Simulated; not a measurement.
# Na2HgTeO (built on the sites of a database entry of Na2HgO2): phonon inputs changed, part 2 of 2

Which inputs matter for the phonons of Na2HgTeO (built on the sites of a database entry of Na2HgO2), and which break the run?

DFT PBEsol, scalar-relativistic, plane waves, PAW.

So far. Step 2 (Zone-centre response): Before it was imposed, the acoustic sum rule was missed by 4.9e-4 eV/Å². Small misses are needed for a sound result but don't prove that mesh and cutoff are converged. The lowest optical mode is imaginary, 130.1i cm⁻¹, so the energy falls along it.

The structure was built from a prototype and need not be the compound's stable phase.

**4. Test: a typed displacement of 0.002 Å**

The change under test: a typed displacement of 0.002 Å. A short step drowns in force noise and a long one picks up anharmonic terms. Against the base run the input also has finite displacements, to which this key belongs, in place of linear response, in the unit cell.

File input.yaml:

```yaml
crystal:
  lattice:
    - [-2.0895084387, 2.0895084387, 7.6596616985]
    - [2.0895084387, -2.0895084387, 7.6596616985]
    - [2.0895084387, 2.0895084387, -7.6596616985]
  atoms:
    - { symbol: Na, position: [0.3026636006, 0.3026636006, 0.0] }
    - { symbol: Na, position: [0.6591120556, 0.6591120556, 0.0] }
    - { symbol: Hg, position: [0.0252014435, 0.0252014435, 0.0] }
    - { symbol: O, position: [0.1546789737, 0.1546789737, 0.0] }
    - { symbol: Te, position: [0.8583439267, 0.8583439267, 0.0] }
kpoints:
  mp_grid: { grid: [12, 12, 12] }
hamiltonian:
  xc: pbesol
scf:
  occupations: { method: methfessel_paxton, width: 0.2 }
output:
  eigenvalues: true
phonons:
  method: fd
  supercell: [1, 1, 1]
  amplitude: 0.002
```

Started as:

```
$ dft run input.yaml --threads 8 --pin off --max-ram 14336MiB --backend cpu --events-out ev --progress --plain --runs-dir out
```

Numbers of over 12 decimals in the logs are rounded to 6 here.

The program printed:

```text
[...]
Crystal: 5 atoms, lattice volume = 133.770 Å³
Basis set: ecut = 420 eV, 2589 PW (Γ), exchange–correlation on 120×120×120 points (8 copies of the dense FFT grid, shifted against one another)
Bands: 36, of which v1, the nominal top of the filled ones, is band 30 counted from 1 (29 counted from 0)
Symmetry: 8 space group operations
k-points: 163 of 1728 (time reversal used)
[...]
SCF iter   1: F=—  HF=-24082.822995 eV  |F-HF|=—  |Δ(HF+E_count)|=         —  Δρ=1.18e-2  dr2=3.22e-1  ethr=1.77e-3  ⟨swp⟩=6.1  Hψ=23954  notcnv=0
[...]
SCF iter  13: F=-24082.760819 eV  HF=-24082.760819 eV  |F-HF|=7.28e-12  |Δ(HF+E_count)|=  7.28e-12  S|Δr|=    0.00e0  Δρ=4.24e-8  dr2=3.58e-12  ethr=1.00e-12  ⟨swp⟩=3.8  Hψ=18265  notcnv=0
SCF 1 converged in 13 iterations: F = -24082.760819 eV  dr2 = 3.58e-12
[...]
Symmetry: 2 space group operations
k-points: 476 of 1728 (time reversal used)
[...]
SCF iter   8: F=-24082.760816 eV  HF=-24082.760816 eV  |F-HF|=1.09e-11  |Δ(HF+E_count)|=  1.09e-11  S|Δr|=    0.00e0  Δρ=4.28e-8  dr2=1.44e-12  ethr=1.00e-12  ⟨swp⟩=6.0  Hψ=75218  notcnv=0
SCF 2 converged in 8 iterations: F = -24082.760816 eV  dr2 = 1.44e-12
[...]
SCF iter   9: F=-24082.760761 eV  HF=-24082.760761 eV  |F-HF|=1.46e-11  |Δ(HF+E_count)|=  1.09e-11  S|Δr|=    0.00e0  Δρ=4.05e-8  dr2=1.45e-12  ethr=1.00e-12  ⟨swp⟩=5.9  Hψ=24868  notcnv=0
SCF 3 converged in 9 iterations: F = -24082.760761 eV  dr2 = 1.45e-12
[...]
SCF iter   7: F=-24082.760762 eV  HF=-24082.760762 eV  |F-HF|=0.00e0  |Δ(HF+E_count)|=    0.00e0  S|Δr|=    0.00e0  Δρ=5.19e-8  dr2=1.43e-12  ethr=1.00e-12  ⟨swp⟩=6.0  Hψ=23167  notcnv=0
SCF 4 converged in 7 iterations: F = -24082.760762 eV  dr2 = 1.43e-12
[...]
SCF iter   8: F=-24082.760819 eV  HF=-24082.760819 eV  |F-HF|=0.00e0  |Δ(HF+E_count)|=  7.28e-12  S|Δr|=    0.00e0  Δρ=6.52e-8  dr2=3.57e-12  ethr=1.00e-12  ⟨swp⟩=5.2  Hψ=78098  notcnv=0
SCF 5 converged in 8 iterations: F = -24082.760819 eV  dr2 = 3.57e-12
[...]
SCF iter   9: F=-24082.760779 eV  HF=-24082.760779 eV  |F-HF|=0.00e0  |Δ(HF+E_count)|=  7.28e-12  S|Δr|=    0.00e0  Δρ=5.09e-8  dr2=1.86e-12  ethr=1.00e-12  ⟨swp⟩=6.1  Hψ=25642  notcnv=0
SCF 6 converged in 9 iterations: F = -24082.760779 eV  dr2 = 1.86e-12
[...]
SCF iter   7: F=-24082.760780 eV  HF=-24082.760780 eV  |F-HF|=2.18e-11  |Δ(HF+E_count)|=  3.64e-12  S|Δr|=    0.00e0  Δρ=3.18e-8  dr2=2.93e-13  ethr=1.00e-12  ⟨swp⟩=5.8  Hψ=22849  notcnv=0
SCF 7 converged in 7 iterations: F = -24082.760780 eV  dr2 = 2.93e-13
[...]
SCF iter   1: F=—  HF=-24082.760741 eV  |F-HF|=—  |Δ(HF+E_count)|=         —  Δρ=9.47e-5  dr2=8.54e-6  ethr=2.60e-9  ⟨swp⟩=4.0  Hψ=78079  notcnv=0  defer=65
eigensolver tolerance schedule calibrated: the retry pair's looser diagonalisation under-reported the residual by θ = 0.82 (0.13/decade); ethr = c·dr2/N_el runs at the constant in force after the calibration composes with the one it found (an armed cap, an earlier calibration), c = 5.5e-2
[...]
SCF iter   2: F=—  HF=-24082.760814 eV  |F-HF|=—  |Δ(HF+E_count)|=   7.31e-5  S|Δr|=    0.00e0  Δρ=4.00e-5  dr2=1.09e-6  ethr=2.60e-9  ⟨swp⟩=2.1  Hψ=28481  notcnv=0  defer=65
[...]
SCF iter   8: F=-24082.760814 eV  HF=-24082.760814 eV  |F-HF|=0.00e0  |Δ(HF+E_count)|=  3.27e-11  S|Δr|=    0.00e0  Δρ=6.79e-8  dr2=3.54e-12  ethr=1.00e-12  ⟨swp⟩=5.0  Hψ=77843  notcnv=0
SCF 8 converged in 8 iterations: F = -24082.760814 eV  dr2 = 3.54e-12
[...]
SCF iter   9: F=-24082.760814 eV  HF=-24082.760814 eV  |F-HF|=7.28e-12  |Δ(HF+E_count)|=  1.46e-11  S|Δr|=    0.00e0  Δρ=1.77e-8  dr2=4.49e-13  ethr=1.00e-12  ⟨swp⟩=6.0  Hψ=24688  notcnv=0
SCF 9 converged in 9 iterations: F = -24082.760814 eV  dr2 = 4.49e-13
[...]
SCF iter   7: F=-24082.760813 eV  HF=-24082.760813 eV  |F-HF|=1.46e-11  |Δ(HF+E_count)|=  2.18e-11  S|Δr|=    0.00e0  Δρ=1.89e-8  dr2=2.65e-13  ethr=1.00e-12  ⟨swp⟩=6.0  Hψ=23868  notcnv=0
SCF 10 converged in 7 iterations: F = -24082.760813 eV  dr2 = 2.65e-13
[...]
SCF iter   8: F=-24082.760820 eV  HF=-24082.760820 eV  |F-HF|=0.00e0  |Δ(HF+E_count)|=  2.18e-11  S|Δr|=    0.00e0  Δρ=4.48e-8  dr2=1.74e-12  ethr=1.00e-12  ⟨swp⟩=5.4  Hψ=78655  notcnv=0
SCF 11 converged in 8 iterations: F = -24082.760820 eV  dr2 = 1.74e-12
[...]
SCF iter   9: F=-24082.760815 eV  HF=-24082.760815 eV  |F-HF|=0.00e0  |Δ(HF+E_count)|=    0.00e0  S|Δr|=    0.00e0  Δρ=2.10e-8  dr2=7.65e-13  ethr=1.00e-12  ⟨swp⟩=6.1  Hψ=25867  notcnv=0
SCF 12 converged in 9 iterations: F = -24082.760815 eV  dr2 = 7.65e-13
[...]
SCF iter   7: F=-24082.760815 eV  HF=-24082.760815 eV  |F-HF|=3.64e-12  |Δ(HF+E_count)|=  3.64e-12  S|Δr|=    0.00e0  Δρ=1.77e-8  dr2=2.62e-13  ethr=1.00e-12  ⟨swp⟩=6.0  Hψ=24247  notcnv=0
SCF 13 converged in 7 iterations: F = -24082.760815 eV  dr2 = 2.62e-13
[...]
SCF iter   8: F=-24082.760815 eV  HF=-24082.760815 eV  |F-HF|=1.46e-11  |Δ(HF+E_count)|=  3.64e-12  S|Δr|=    0.00e0  Δρ=3.84e-8  dr2=1.35e-12  ethr=1.00e-12  ⟨swp⟩=6.0  Hψ=73328  notcnv=0
SCF 14 converged in 8 iterations: F = -24082.760815 eV  dr2 = 1.35e-12
[...]
SCF iter   8: F=-24082.760794 eV  HF=-24082.760794 eV  |F-HF|=0.00e0  |Δ(HF+E_count)|=  2.18e-11  S|Δr|=    0.00e0  Δρ=6.43e-8  dr2=1.85e-12  ethr=1.00e-12  ⟨swp⟩=5.0  Hψ=27576  notcnv=0
SCF 15 converged in 8 iterations: F = -24082.760794 eV  dr2 = 1.85e-12
[...]
SCF iter   7: F=-24082.760794 eV  HF=-24082.760794 eV  |F-HF|=0.00e0  |Δ(HF+E_count)|=  5.82e-11  S|Δr|=    0.00e0  Δρ=5.89e-8  dr2=1.34e-12  ethr=1.00e-12  ⟨swp⟩=5.0  Hψ=26330  notcnv=0
SCF 16 converged in 7 iterations: F = -24082.760794 eV  dr2 = 1.34e-12
SCF converged after 13 iterations
[...]
Free energy (F): -24082.760819 eV
[...]
Internal energy: -24082.764294 eV  (E = F + TS)
E sigma→0 (E₀):  -24082.761688 eV
Entropy (-TS):   0.003475 eV (0.695 meV/atom)
Fermi energy:    5.655048 eV
[...]
--- Forces (eV/Å), atoms counted from 1 ---
  atom   1  Na    -0.00000000     0.00000000     0.00041878
  atom   2  Na    -0.00000000     0.00000000     0.00018343
  atom   3  Hg     0.00000000     0.00000000    -0.00025144
  atom   4  O     -0.00000000     0.00000000    -0.00026621
  atom   5  Te     0.00000000    -0.00000000    -0.00007145
  max |Σ_I F_I| component: 1.31e-5 eV/Å
--- Band table (eV; the first three rows and the last of 163) ---
  k-point 0: bands = [... 26 lower, 3.4374, 3.4374, 5.2644, 5.2644, 5.5495, 9.4106, 10.3011, 10.5634, ... 2 higher]
  k-point 1: bands = [... 26 lower, 3.3705, 3.4022, 4.9600, 5.0567, 5.7434, 9.7227, 10.0905, 10.3471, ... 2 higher]
  k-point 2: bands = [... 26 lower, 3.2040, 3.3056, 4.4597, 4.5854, 6.1185, 8.9642, 9.5053, 10.5496, ... 2 higher]
  k-point 162: bands = [... 26 lower, 3.3856, 3.3856, 5.3659, 5.3659, 7.2188, 7.7598, 9.3851, 10.5023, ... 2 higher]
--- Phonons: 15 displaced members + reference (amplitude 0.002 Å, Σ member SCF iterations 119) ---
  symmetry images taken by strict's conditions (phonons.symmetry_images: auto; settled by no image being taken that strict refuses)
  ASR residual: 9.590e-4 → 0.000e0 eV/Å²; symmetrization residual: 1.881e-4 eV/Å²
  largest component of a force at the reference: 4.2e-4 eV/Å
  ASR residual per site (eV/Å²): 9.59e-4 4.93e-4 8.61e-4 5.82e-4 3.50e-4
[...]
density of states and harmonic sums: on the 15×15×21 q-mesh, interpolated from the force constants of a 1×1×1 supercell (no non-analytic term)
  largest difference from the sums on the solved wave vectors: F 3.29e-2 eV, S 2.03e-4 and C_V 1.32e-4 eV/K
  zero-point energy: 0.110625 eV/cell   skipped modes (ω ≤ 0): 4657, of them read as no rigid motion or as one in doubt: 4654 (4.000e0 modes/cell left out, lowest -130.15 cm⁻¹)   left out of the sums: 2.67e-1 of the cell's modes: C_V's classical limit lies that fraction below 3 k_B per atom; for a crystal, a wire or a layer, F and S can be off by more, and a phonons.interpolated_qmesh denser along its periods is the remedy for the sampling
```

It took 2.5 min on 8 threads of Intel Xeon Platinum 8488C (Sapphire Rapids), shared host; peak memory 2.2 GiB.

Numbers from this step:

```yaml
sum_rule_residual_before_enforcement: 9.59e-4 eV/Å²
```

Patterns of degenerate modes are one choice out of their space. The modes at Γ (shares of kinetic energy by element, %) (negative means imaginary):

```csv
mode,frequency (cm⁻¹),symmetry,Na %,Hg %,O %,Te %
1,-130.1,E,52,1,47,0
2,-130.1,E,52,1,47,0
3,0.0,acoustic,12,51,4,33
4,0.0,acoustic,12,51,4,33
5,0.0,acoustic,12,51,4,33
6,10.0,E,16,25,4,55
7,10.0,E,16,25,4,55
8,95.8,E,34,23,43,0
9,95.8,E,34,23,43,0
10,154.8,A1,93,4,0,2
11,178.0,A1,85,0,0,14
12,182.8,E,87,0,1,12
13,182.8,E,87,0,1,12
14,206.7,A1,9,38,2,51
15,597.9,A1,0,6,94,0
```

With finite displacements and a typed displacement of 0.002 Å in place of linear response, the modes at Γ move by up to 0.1 cm⁻¹.

**5. What came out**

| Item | Value |
| --- | --- |
| highest optical mode at the zone centre (no LO-TO term), base | 598 cm⁻¹ |
| lowest optical zone-centre mode, base | -130 cm⁻¹ |
| highest optical mode at the zone centre (no LO-TO term), a typed displacement of 0.002 Å | 598 cm⁻¹ |
| lowest optical zone-centre mode, a typed displacement of 0.002 Å | -130 cm⁻¹ |

In words: With fixed occupations the run was stopped at its time limit after 615 s, which says nothing on the setting. With finite displacements and a typed displacement of 0.002 Å in place of linear response, the modes at Γ move by up to 0.1 cm⁻¹. The base run itself has imaginary modes: it ran to its end, but the structure is not a minimum. With no gap, or one that is small against the smearing, the frequencies hang on the k mesh and the smearing, most of all near Kohn anomalies. Spin-orbit coupling is left out, which can matter for the heavy elements here. The starting cell was built on a prototype and not taken from a measurement, so the phase need not exist. These are harmonic frequencies at zero temperature: anharmonic shifts, linewidths and thermal expansion are left out.

[Logs are printed without paths, hosts, clocks, repeated set-up lines and the standing remarks that a program may print on its own settings, such as how far it seeks lower states.]

[Hosts, paths, dates, database ids (printed as entryN), source tags and the programs' standing remarks are cut or masked in the printed files.]
